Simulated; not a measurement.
Computed results, one entry a study. Some values are withheld and marked by numbers in brackets.

```cif
data_as
_symmetry_space_group_name_H-M 'P 1'
_symmetry_Int_Tables_number 1
_cell_length_a 3.6702
_cell_length_b 3.6702
_cell_length_c 40.7217
_cell_angle_alpha 90.000
_cell_angle_beta 90.000
_cell_angle_gamma 120.000
_cell_volume 475.03
loop_
_atom_site_label
_atom_site_type_symbol
_atom_site_fract_x
_atom_site_fract_y
_atom_site_fract_z
_atom_site_occupancy
As1 As 0.66667 0.33333 0.43957 1
As2 As 0.33333 0.66667 0.47262 1
As3 As 0.00000 0.00000 0.52738 1
As4 As 0.66667 0.33333 0.56043 1
_calc_subject 'The arsenene bilayer (AB) under a gate'
_calc_method 'plane-wave DFT, PBE-D3(BJ), built-in PAW (set soft_1); PAW set soft_1 (and 1 further level or step)'
_calc_program 'unnamed code'
_calc_settings_of_one_run 'cutoff 420 eV, 78×78×1 k-mesh, Fermi-Dirac occupations, smearing width 0.02585 eV, 2 layers, stack arsenene bilayer (AB), gates one, above, added electrons 0, PAW set soft 1, distance from the layer to a gate 5 Å'
_calc_cost '12 runs, 56 min in all on 4 threads of Arm Neoverse V1, shared host (the runs of this entry)'
_calc_notes 'The program’s warnings: xc potential rough in thin density. Spin-orbit coupling is left out.'
_calc_gap_with_uncharged_gates '0.0965 eV'
_calc_gate_voltage_at_10x1e13_holes_per_cm2 '[1]'
_calc_gate_voltage_at_10x1e13_electrons_per_cm2 '+6.66 V'
_calc_total_capacitance_near_8x1e13_holes_per_cm2 '2.19 µF/cm²'
```

Fill in the bracketed values.

[1] gate voltage at 10×10¹³ holes per cm² (arsenene bilayer, AB): -7.19 V. Putting 10×10¹³ holes per cm² on the layer takes -7.19 V on the gate; how far the Fermi level moves against the bands is taken for single layers without spin and with an even electron count alone.

[Logs are printed without paths, hosts, clocks, repeated set-up lines and the standing remarks that a program may print on its own settings, such as how far it seeks lower states.]

[Hosts, paths, dates, database ids (printed as entryN), source tags and the programs' standing remarks are cut or masked in the printed files.]

[Maps of the electrostatic potential energy from the program leave out the sawtooth potential of an applied field or a dipole correction, so their vacuum need not be flat; planar profiles and work functions include it.]
